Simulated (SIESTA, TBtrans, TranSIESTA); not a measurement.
# Green-function transport: 1 layer of Ag in Nb(110), on the host's in-plane sites, first of a series, part 2 of 4

Aim: the trend of the conductance over a series that starts from 1 layer of Ag in Nb(110), on the host's in-plane sites. The current runs along the third cell vector; the first and last atoms are layers of the leads.

SIESTA 5.4.2, TranSIESTA 5.4.2 and TBtrans 5.4.2; PBE, numerical atomic orbitals (DZP), PseudoDojo norm-conserving files converted to PSML; Green functions with half-infinite leads (the session's first sound run).

So far. Step 2 (The electrode): SIESTA lists orbital radii in bohr. The longest on the lead's atoms, 7.97 bohr, is 4.22 Å, so two such orbitals overlap up to 8.43 Å; the nearest atoms of layers two apart are 11.85 Å apart. The projectors of the pseudopotentials let the Hamiltonian reach a little farther than the overlap. Step 3 (The junction at zero bias, 14 atoms, case layers 1): The open region is not held to a fixed charge; it ends 7.6e-4 electron under neutrality, which is small.

## Step 4: T(E) at 0 V, 14 atoms, case layers 1

This step: PBE, numerical atomic orbitals (DZP), PseudoDojo norm-conserving files converted to PSML; open system by non-equilibrium Green functions (TBtrans 5.4.2).

With the Hamiltonian fixed, the transmission follows on an energy grid along the real axis; no further self-consistency is needed.

TBT.fdf

```
TS.Voltage 0 eV
%block TBT.k
  16 0 0 0.0
  0 18 0 0.0
  0 0 1 0.0
%endblock TBT.k
%block TBT.Contour.line
  from -1.02 eV to 1.02 eV
  delta 0.04 eV
  method mid-rule
%endblock TBT.Contour.line
TBT.T.Bulk true
TBT.DOS.Gf true
TBT.T.Eig 0
TBT.Elecs.Eta 0.0001 eV
%include DEV.fdf
```

On the command line:

```bash
> OMP_NUM_THREADS=1 mpirun -n 8 tbtrans TBT.fdf > s0.tbt0.out
```

Output:

```text
[set-up: chosen lines alone; mixer, timer, moment and ruler lines and repeats of a warning are left out throughout]
                           *  WELCOME TO TBtrans  *
reinit: Reading from file TBT.fdf
reinit: System Label: DEV
tbt: Number of transport k-points = 146
tbt: Electronic temperature (reference)             =  300.0000 K
tbt: No applied bias
tbt:           >> Electrodes <<
tbt: >> Left
tbt:   Chemical shift                               =    0.000000 eV
tbt:   Electronic temperature                       =  300.000000 K
tbt:   Electrode self-energy imaginary Eta          =  0.1000E-03 eV
tbt: >> Right
tbt:   Chemical shift                               =    0.000000 eV
tbt:   Electronic temperature                       =  300.000000 K
tbt:   Electrode self-energy imaginary Eta          =  0.1000E-03 eV
ts:              >> TBtrans contour <<
 Left principal cell is perfect!
 Right principal cell is perfect!
Region (6): [A]-device
  [ 5 -- 10 ]
  [ 1 -- 4 ]
  [ 5 -- 8 ]
  [ 11 -- 14 ]
  [ 8 -- 10 ]
Region (2): [TRI] device region
tbt: [memory] sum of electrode and sparse: 8.501 MB
tbt: Estimated file size of DEV.TBT.nc: 7.651 MB
[...]
Currents (ensure entire Fermi function window):
Left -> Right, V [V] / I [A]:  0.00000     V /  0.00000     A
Left -> Right, V [V] / P [W]:  0.00000     V /  0.00000     W
```

Run time: 59 s. Hardware: 8 MPI ranks of Arm Neoverse V2, shared host; peak memory 0.37 GiB.

This step gave:

| Quantity | Value |
| --- | --- |
| transmission at the Fermi level | 0.5685 |
| open channels of the lead | 1.890 |
| conductance | 0.5685 G₀ |
| conductance per area | 5.65e14 S/m² |

One spin. Transmission against energy, zero at the Fermi level:

```
energy (eV)  transmission
     -1.000         0.426
     -0.960         0.423
     -0.880         0.401
     -0.840         0.402
     -0.800         0.367
     -0.720         0.350
     -0.680         0.378
     -0.640         0.386
     -0.560         0.389
     -0.520         0.394
     -0.440         0.441
     -0.400         0.452
     -0.360         0.485
     -0.280         0.564
     -0.240         0.592
     -0.200         0.581
     -0.120         0.587
     -0.080         0.588
     -0.040         0.570
      0.000         0.568
      0.040         0.566
      0.080         0.558
      0.120         0.535
      0.200         0.504
      0.240         0.489
      0.280         0.483
      0.360         0.460
      0.400         0.440
      0.440         0.419
      0.520         0.390
      0.560         0.386
      0.640         0.379
      0.680         0.372
      0.720         0.372
      0.800         0.360
      0.840         0.367
      0.880         0.378
      0.960         0.354
      1.000         0.354
```

At the mean Fermi level; k in fractions of b1, b2. Transmission by k, the first 40 of 146 rows:

| k1 | k2 | weight | t |
| --- | --- | --- | --- |
| -0.4375 | 2.00e-17 | 0.006944 | 0.8841 |
| -0.375 | -3.50e-17 | 0.006944 | 0.9852 |
| -0.3125 | 2.59e-19 | 0.006944 | 0.4225 |
| -0.25 | 2.07e-19 | 0.006944 | 7.46e-10 |
| -0.1875 | -1.75e-17 | 0.006944 | 0.3499 |
| -0.125 | 1.04e-19 | 0.006944 | 0.6919 |
| -0.0625 | 5.19e-20 | 0.006944 | 0.4767 |
| 0 | 0 | 0.003472 | 0.2174 |
| 0.5 | -4.15e-19 | 0.003472 | 0.5693 |
| -0.4375 | 0.05556 | 0.006944 | 0.7622 |
| -0.375 | 0.05556 | 0.006944 | 1.002 |
| -0.3125 | 0.05556 | 0.006944 | 0.6785 |
| -0.25 | 0.05556 | 0.006944 | 0.03106 |
| -0.1875 | 0.05556 | 0.006944 | 7.49e-10 |
| -0.125 | 0.05556 | 0.006944 | 0.6971 |
| -0.0625 | 0.05556 | 0.006944 | 0.6241 |
| 0 | 0.05556 | 0.006944 | 0.2949 |
| 0.0625 | 0.05556 | 0.006944 | 0.4698 |
| 0.125 | 0.05556 | 0.006944 | 0.688 |
| 0.1875 | 0.05556 | 0.006944 | 0.6554 |
| 0.25 | 0.05556 | 0.006944 | 0.1716 |
| 0.3125 | 0.05556 | 0.006944 | 3.64e-10 |
| 0.375 | 0.05556 | 0.006944 | 0.7767 |
| 0.4375 | 0.05556 | 0.006944 | 0.977 |
| 0.5 | 0.05556 | 0.006944 | 0.6366 |
| -0.4375 | 0.1111 | 0.006944 | 0.7135 |
| -0.375 | 0.1111 | 0.006944 | 0.997 |
| -0.3125 | 0.1111 | 0.006944 | 0.7047 |
| -0.25 | 0.1111 | 0.006944 | 0.001478 |
| -0.1875 | 0.1111 | 0.006944 | 2.28e-9 |
| -0.125 | 0.1111 | 0.006944 | 0.1748 |
| -0.0625 | 0.1111 | 0.006944 | 0.3555 |
| 0 | 0.1111 | 0.006944 | 0.7763 |
| 0.0625 | 0.1111 | 0.006944 | 0.6062 |
| 0.125 | 0.1111 | 0.006944 | 0.6907 |
| 0.1875 | 0.1111 | 0.006944 | 0.6963 |
| 0.25 | 0.1111 | 0.006944 | 0.5718 |
| 0.3125 | 0.1111 | 0.006944 | 0.1244 |
| 0.375 | 0.1111 | 0.006944 | 0.06975 |
| 0.4375 | 0.1111 | 0.006944 | 0.9772 |

Mulliken DOS an atom, one spin over height of the atomic layer and energy from the Fermi level.

Ten even steps from '0' (0.09 states/eV) to '9' (1.04 states/eV), each cell a mean:
```
020201
020201
010101
120211
120212
120212
120222
230323
330334
450545
550555
650567
760679
860689
660678
560666
550555
450555
450644
450544
571755
450545
```
Columns: height of the atomic layer (Å) from 10.6 to 22.2; rows upwards: energy from the Fermi level (eV) from -1 to 1.

One spin. Open channels of the lead against energy, zero at the Fermi level:

```
energy (eV)  open channels of the lead
     -1.000                       1.35
     -0.920                       1.34
     -0.800                       1.31
     -0.720                       1.27
     -0.600                       1.31
     -0.520                       1.34
     -0.440                       1.53
     -0.320                       1.90
     -0.240                       2.18
     -0.160                       2.20
     -0.040                       2.01
      0.000                       1.89
      0.040                       1.79
      0.160                       1.52
      0.240                       1.47
      0.320                       1.30
      0.440                       1.10
      0.520                       1.08
      0.600                       1.01
      0.720                      0.909
      0.800                      0.868
      0.920                      0.854
      1.000                      0.888
```

One spin; device region. The density of states, device by energy, zero at the Fermi level; read off at these points:

energy (eV), density of states, device (states/eV) and a bar from the least value:
```
   -1.000       2.77 ##############
   -0.960       2.83 ##############
   -0.880       3.86 #######################
   -0.840       3.76 #######################
   -0.800       2.72 #############
   -0.720       2.81 ##############
   -0.680       3.40 ###################
   -0.640       3.17 #################
   -0.560       3.13 #################
   -0.520       3.17 #################
   -0.440       3.60 #####################
   -0.400       3.63 #####################
   -0.360       3.72 ######################
   -0.280       4.28 ###########################
   -0.240       4.60 ##############################
   -0.200       4.41 ############################
   -0.120       4.01 #########################
   -0.080       3.78 #######################
   -0.040       3.57 #####################
    0.000       3.24 ##################
    0.040       3.31 ###################
    0.080       3.24 ##################
    0.120       3.73 ######################
    0.200       2.54 ############
    0.240       2.43 ###########
    0.280       2.33 ##########
    0.360       1.85 ######
    0.400       1.80 #####
    0.440       1.58 ###
    0.520       1.66 ####
    0.560       1.76 #####
    0.640       1.59 ###
    0.680       1.51 ###
    0.720       1.28 #
    0.800       1.20 
    0.840       1.28 #
    0.880       1.43 ##
    0.960       1.39 ##
    1.000       1.25
```

The conductance is 0.568 G0. By hand: With G0 = 2e²/h = 77.48 µS, G = 0.568 × 77.48 µS = 44.0 µS, a resistance of 22.7 kΩ a cell. Per area that is a resistance of 0.00177 Ω µm², or 1.24 fΩ m² once the contact resistance of the lead's 1.896 channels (thermal mean) is taken off.

## Step 5: Self-consistent junction, 0 V, 14 atoms, case layers 2

This step: PBE, numerical atomic orbitals (DZP), PseudoDojo norm-conserving files converted to PSML; open system by non-equilibrium Green functions (TranSIESTA 5.4.2).

System of this step: 2 layers of Ag in Nb(110), on the host's in-plane sites. The cell holds 14 atoms: 12 Nb and 2 Ag. Its edges and angles: a = 3.320 Å, b = 2.875 Å, c = 32.756 Å, α = 90.0°, β = 90.0°, γ = 54.7°. Regions: left electrode layer, 4 atoms (4 Nb); scattering region, 6 atoms (4 Nb and 2 Ag); right electrode layer, 4 atoms (4 Nb). The structure's axis is c.

Changed here: layers 2.

DEV.fdf

```
SystemLabel DEV
NumberOfAtoms 14
NumberOfSpecies 2
%block ChemicalSpeciesLabel
  1 41 Nb
  2 47 Ag
%endblock ChemicalSpeciesLabel
LatticeConstant 1.0 Ang
%block LatticeVectors
  3.320000 0.000000 0.000000
  1.660000 2.347595 0.000000
  0.000000 0.000000 32.756280
%endblock LatticeVectors
AtomicCoordinatesFormat Ang
%block AtomicCoordinatesAndAtomicSpecies
  0.000000 0.000000 1.173797 1
  1.660000 0.000000 3.521392 1
  0.000000 0.000000 5.868986 1
  1.660000 0.000000 8.216581 1
  0.000000 0.000000 10.564175 1
  1.660000 0.000000 12.911770 1
  0.000000 0.000000 15.231853 2
  1.660000 0.000000 17.524426 2
  0.000000 0.000000 19.844510 1
  1.660000 0.000000 22.192104 1
  0.000000 0.000000 24.539699 1
  1.660000 0.000000 26.887293 1
  0.000000 0.000000 29.234888 1
  1.660000 0.000000 31.582482 1
%endblock AtomicCoordinatesAndAtomicSpecies
XC.Functional GGA
XC.Authors PBE
PAO.BasisSize DZP
PAO.EnergyShift 0.01 Ry
PAO.SplitNorm 0.15
Mesh.Cutoff 300 Ry
ElectronicTemperature 300 K
Spin non-polarized
MaxSCFIterations 200
SCF.MustConverge true
SCF.DM.Tolerance 0.002
SCF.H.Tolerance 0.03 eV
TS.SCF.DM.Tolerance 0.0001
TS.SCF.H.Tolerance 2.205e-04 Ry
SCF.Mixer.Method Pulay
SCF.Mixer.Weight 0.05
SCF.Mixer.History 10
WriteMullikenPop 1
%block kgrid.MonkhorstPack
  8 0 0 0.0
  0 10 0 0.0
  0 0 2 0.0
%endblock kgrid.MonkhorstPack
%block TS.Elecs
  Left
  Right
%endblock TS.Elecs
%block TS.Elec.Left
  HS ELEC.TSHS
  DM-init bulk
  chemical-potential Left
  semi-inf-direction -A3
  electrode-position 1
  bulk true
  Eta 0.0001 eV
  Out-of-core true
  tbt.Out-of-core false
%endblock TS.Elec.Left
%block TS.Elec.Right
  HS ELEC.TSHS
  DM-init bulk
  chemical-potential Right
  semi-inf-direction +A3
  electrode-position end -1
  bulk true
  Eta 0.0001 eV
  Out-of-core true
  tbt.Out-of-core false
%endblock TS.Elec.Right
%block TS.ChemPots
  Left
  Right
%endblock TS.ChemPots
%block TS.ChemPot.Left
  mu V/2
  contour.eq
    begin
      C-Left
      T-Left
    end
%endblock TS.ChemPot.Left
%block TS.Contour.C-Left
  part circle
  from -110.0 eV + V/2 to -10 kT + V/2
  points 40
  method g-legendre
%endblock TS.Contour.C-Left
%block TS.Contour.T-Left
  part tail
  from prev to inf
  points 10
  method g-fermi
%endblock TS.Contour.T-Left
%block TS.ChemPot.Right
  mu -V/2
  contour.eq
    begin
      C-Right
      T-Right
    end
%endblock TS.ChemPot.Right
%block TS.Contour.C-Right
  part circle
  from -110.0 eV - V/2 to -10 kT - V/2
  points 40
  method g-legendre
%endblock TS.Contour.C-Right
%block TS.Contour.T-Right
  part tail
  from prev to inf
  points 10
  method g-fermi
%endblock TS.Contour.T-Right
TS.Elecs.Neglect.Principal true
TS.Contours.Eq.Pole 2.5 eV
%block TS.Contours.nEq
  neq
%endblock TS.Contours.nEq
%block TS.Contour.nEq.neq
  part line
  from -|V|/2 - 5 kT to |V|/2 + 5 kT
  delta 0.02 eV
  method mid-rule
%endblock TS.Contour.nEq.neq
Diag.ParallelOverK true
SaveElectrostaticPotential true
DM.UseSaveDM true
SolutionMethod transiesta
TS.Voltage 0 eV
TS.SCF.dQ.Converge false
TS.Contours.nEq.Eta 0.005 eV
```

On the command line:

```bash
> OMP_NUM_THREADS=1 mpirun -n 8 siesta DEV.fdf > s1.scf0.out
```

Output:

```text
[...]
initatomlists: Number of atoms, orbitals, and projectors:     14   266   252
siesta: k-grid: Number of k-points = 93
ts: Voltage                                         =    0.0000 Volts
Attempting to read DM, EDM from TSDE file... Failed...
Attempting to read DM from file... Failed...
InitMesh: MESH = 30 x 30 x 360 = 324000
[...]
iscf     Eharris(eV)        E_KS(eV)     FreeEng(eV)     dDmax    Ef(eV) dHmax(eV)
[...]
ts-scf:   34   -34359.676897   -34359.673682   -34359.673682  0.000047 -5.265664  0.003792
[...]
ts-scf:   36   -34359.671253   -34359.673611   -34359.673611  0.000050 -5.265664  0.004160
ts-q:    89.018    51.019     0.981    51.019     0.981 -0.181E-03
ts-scf:   37   -34359.671938   -34359.672795   -34359.672795  0.000019 -5.265664  0.002257
[...]
SCF Convergence by DM+H criterion
max |DM_out - DM_in|         :     0.0000186186
max |H_out - H_in|      (eV) :     0.0022568318
     Q(TS) - Q(dev)          :    -0.0001808536
SCF cycle converged after 37 iterations
Total charge                  [Q]  :    193.99982
Excess charge                [dQ]  : -1.80854E-04
siesta:         Total =  -28763.559045
siesta:         Fermi =      -5.265664
Job completed
```

It took 2.9 min on 8 MPI ranks; peak memory 1.8 GiB.

The open region is not held to a fixed charge; it ends 1.8e-4 electron under neutrality, which is small.

## Step 6: Transmission at zero bias, 14 atoms, case layers 2

This step: PBE, numerical atomic orbitals (DZP), PseudoDojo norm-conserving files converted to PSML; open system by non-equilibrium Green functions (TBtrans 5.4.2).

TBT.fdf is that of step 4.

On the command line:

```bash
> OMP_NUM_THREADS=1 mpirun -n 8 tbtrans TBT.fdf > s1.tbt0.out
```

Output:

```text
[set-up: chosen lines alone; mixer, timer, moment and ruler lines and repeats of a warning are left out throughout]
                           *  WELCOME TO TBtrans  *
reinit: Reading from file TBT.fdf
reinit: System Label: DEV
tbt: Number of transport k-points = 146
tbt: Electronic temperature (reference)             =  300.0000 K
tbt: No applied bias
tbt:           >> Electrodes <<
tbt: >> Left
tbt:   Chemical shift                               =    0.000000 eV
tbt:   Electronic temperature                       =  300.000000 K
[...]
tbt:   Chemical shift                               =    0.000000 eV
tbt:   Electronic temperature                       =  300.000000 K
tbt:   Electrode self-energy imaginary Eta          =  0.1000E-03 eV
ts:              >> TBtrans contour <<
 Left principal cell is perfect!
 Right principal cell is perfect!
Region (6): [A]-device
  [ 5 -- 10 ]
  [ 1 -- 4 ]
  [ 5 -- 7 ]
  [ 11 -- 14 ]
  [ 8 -- 10 ]
Region (3): [TRI] device region
tbt: [memory] sum of electrode and sparse: 8.246 MB
tbt: Estimated file size of DEV.TBT.nc: 7.651 MB
[...]
Currents (ensure entire Fermi function window):
Left -> Right, V [V] / I [A]:  0.00000     V /  0.00000     A
Left -> Right, V [V] / P [W]:  0.00000     V /  0.00000     W
```

The job ended after 58 s (8 MPI ranks; peak memory 0.42 GiB).

One spin. Table of transmission by energy, zero at the Fermi level:

| energy (eV) | transmission |
| --- | --- |
| -1.000 | 0.248 |
| -0.920 | 0.258 |
| -0.880 | 0.267 |
| -0.800 | 0.261 |
| -0.720 | 0.261 |
| -0.640 | 0.295 |
| -0.600 | 0.296 |
| -0.520 | 0.348 |
| -0.440 | 0.412 |
| -0.360 | 0.466 |
| -0.320 | 0.523 |
| -0.240 | 0.607 |
| -0.160 | 0.633 |
| -0.120 | 0.615 |
| -0.040 | 0.573 |
| 0.000 | 0.548 |
| 0.040 | 0.526 |
| 0.120 | 0.480 |
| 0.160 | 0.463 |
| 0.240 | 0.434 |
| 0.320 | 0.417 |
| 0.360 | 0.400 |
| 0.440 | 0.366 |
| 0.520 | 0.341 |
| 0.600 | 0.311 |
| 0.640 | 0.290 |
| 0.720 | 0.280 |
| 0.800 | 0.270 |
| 0.880 | 0.257 |
| 0.920 | 0.266 |
| 1.000 | 0.259 |

The conductance is 0.549 G0, 3.5 % under that of the case layers 1. Per area that is a resistance of 0.00183 Ω µm², or 1.30 fΩ m² once the contact resistance of the lead's 1.896 channels (thermal mean) is taken off.

## Step 7: Self-consistent junction, 0 V, 16 atoms, case layers 3

This step: PBE, numerical atomic orbitals (DZP), PseudoDojo norm-conserving files converted to PSML; open system by non-equilibrium Green functions (TranSIESTA 5.4.2).

System of this step: 3 layers of Ag in Nb(110), on the host's in-plane sites. The cell holds 16 atoms: 13 Nb and 3 Ag. Cell: a = 3.320 Å, b = 2.875 Å, c = 37.396 Å, α = 90.0°, β = 90.0°, γ = 54.7°. Regions: left electrode layer, 4 atoms (4 Nb); scattering region, 8 atoms (5 Nb and 3 Ag); right electrode layer, 4 atoms (4 Nb). The structure's axis is c.

Changed here: layers 3.

Edit DEV.fdf of step 5 so:

```diff
@@ -1,3 +1,3 @@
 SystemLabel DEV
-NumberOfAtoms 14
+NumberOfAtoms 16
 NumberOfSpecies 2
@@ -11,3 +11,3 @@
   1.660000 2.347595 0.000000
-  0.000000 0.000000 32.756280
+  0.000000 0.000000 37.396447
 %endblock LatticeVectors
@@ -23,8 +23,10 @@
   1.660000 0.000000 17.524426 2
-  0.000000 0.000000 19.844510 1
-  1.660000 0.000000 22.192104 1
-  0.000000 0.000000 24.539699 1
-  1.660000 0.000000 26.887293 1
-  0.000000 0.000000 29.234888 1
-  1.660000 0.000000 31.582482 1
+  0.000000 0.000000 19.816999 2
+  1.660000 0.000000 22.137083 1
+  0.000000 0.000000 24.484677 1
+  1.660000 0.000000 26.832272 1
+  0.000000 0.000000 29.179866 1
+  1.660000 0.000000 31.527461 1
+  0.000000 0.000000 33.875055 1
+  1.660000 0.000000 36.222650 1
 %endblock AtomicCoordinatesAndAtomicSpecies
```

On the command line:

```bash
> OMP_NUM_THREADS=1 mpirun -n 8 siesta DEV.fdf > s2.scf0.out
```

Output:

```text
[...]
initatomlists: Number of atoms, orbitals, and projectors:     16   304   288
siesta: k-grid: Number of k-points = 93
ts: Voltage                                         =    0.0000 Volts
Attempting to read DM, EDM from TSDE file... Failed...
Attempting to read DM from file... Failed...
InitMesh: MESH = 30 x 30 x 400 = 360000
[...]
iscf     Eharris(eV)        E_KS(eV)     FreeEng(eV)     dDmax    Ef(eV) dHmax(eV)
[...]
ts-scf:   25   -40270.988313   -40270.994150   -40270.994150  0.000148 -5.264214  0.010355
[...]
ts-scf:   27   -40270.991128   -40270.993046   -40270.993046  0.000069 -5.264214  0.004421
ts-q:   121.022    51.019     0.980    51.019     0.979 -0.212E-03
ts-scf:   28   -40270.993494   -40270.993253   -40270.993253  0.000076 -5.264214  0.002443
[...]
SCF Convergence by DM+H criterion
max |DM_out - DM_in|         :     0.0000763949
max |H_out - H_in|      (eV) :     0.0024431692
     Q(TS) - Q(dev)          :    -0.0002115722
SCF cycle converged after 28 iterations
Total charge                  [Q]  :    225.99979
Excess charge                [dQ]  : -2.11572E-04
siesta:         Total =  -34674.879502
siesta:         Fermi =      -5.264214
Job completed
```

It took 3.2 min on 8 MPI ranks; peak memory 1.9 GiB.

The open region is not held to a fixed charge; it ends 2.1e-4 electron under neutrality, which is small.

## Step 8: T(E) at 0 V, 16 atoms, case layers 3

This step: PBE, numerical atomic orbitals (DZP), PseudoDojo norm-conserving files converted to PSML; open system by non-equilibrium Green functions (TBtrans 5.4.2).

TBT.fdf is that of step 6.

On the command line:

```bash
> OMP_NUM_THREADS=1 mpirun -n 8 tbtrans TBT.fdf > s2.tbt0.out
```

Output:

```text
[set-up: chosen lines alone; mixer, timer, moment and ruler lines and repeats of a warning are left out throughout]
                           *  WELCOME TO TBtrans  *
reinit: Reading from file TBT.fdf
reinit: System Label: DEV
tbt: Number of transport k-points = 146
tbt: Electronic temperature (reference)             =  300.0000 K
tbt: No applied bias
tbt:           >> Electrodes <<
tbt: >> Left
tbt:   Chemical shift                               =    0.000000 eV
tbt:   Electronic temperature                       =  300.000000 K
[...]
tbt:   Electronic temperature                       =  300.000000 K
tbt:   Electrode self-energy imaginary Eta          =  0.1000E-03 eV
ts:              >> TBtrans contour <<
 Left principal cell is perfect!
 Right principal cell is perfect!
Region (8): [A]-device
  [ 5 -- 12 ]
  [ 1 -- 4 ]
  [ 5 -- 7 ]
  [ 13 -- 16 ]
  [ 10 -- 12 ]
Region (4): [TRI] device region
tbt: [memory] sum of electrode and sparse: 8.909 MB
tbt: Estimated file size of DEV.TBT.nc: 8.730 MB
[...]
Currents (ensure entire Fermi function window):
Left -> Right, V [V] / I [A]:  0.00000     V /  0.00000     A
Left -> Right, V [V] / P [W]:  0.00000     V /  0.00000     W
```

Run time: 60 s. Hardware: 8 MPI ranks; peak memory 0.37 GiB.

One spin. Table of transmission by energy, zero at the Fermi level:

```
energy (eV)  transmission
     -1.000         0.223
     -0.920         0.215
     -0.800         0.193
     -0.720         0.180
     -0.600         0.200
     -0.520         0.194
     -0.440         0.249
     -0.320         0.357
     -0.240         0.401
     -0.160         0.445
     -0.120         0.465
     -0.040         0.458
      0.000         0.457
      0.040         0.452
      0.160         0.428
      0.240         0.389
      0.320         0.366
      0.440         0.325
      0.520         0.312
      0.600         0.287
      0.720         0.260
      0.800         0.238
      0.920         0.239
      1.000         0.235
```

The conductance is 0.455 G0, 20 % under that of the case layers 1. Per area that is a resistance of 0.00221 Ω µm², or 1.68 fΩ m² once the contact resistance of the lead's 1.896 channels (thermal mean) is taken off.

(Continued in part 3 of 4.)

[Logs are printed without paths, hosts, clocks, repeated set-up lines and the standing remarks that a program may print on its own settings, such as how far it seeks lower states.]

[Hosts, paths, dates, database ids (printed as entryN), source tags and the programs' standing remarks are cut or masked in the printed files.]

[The hand estimate by Mott's formula is printed only where it lies within 25 % of the full integral.]
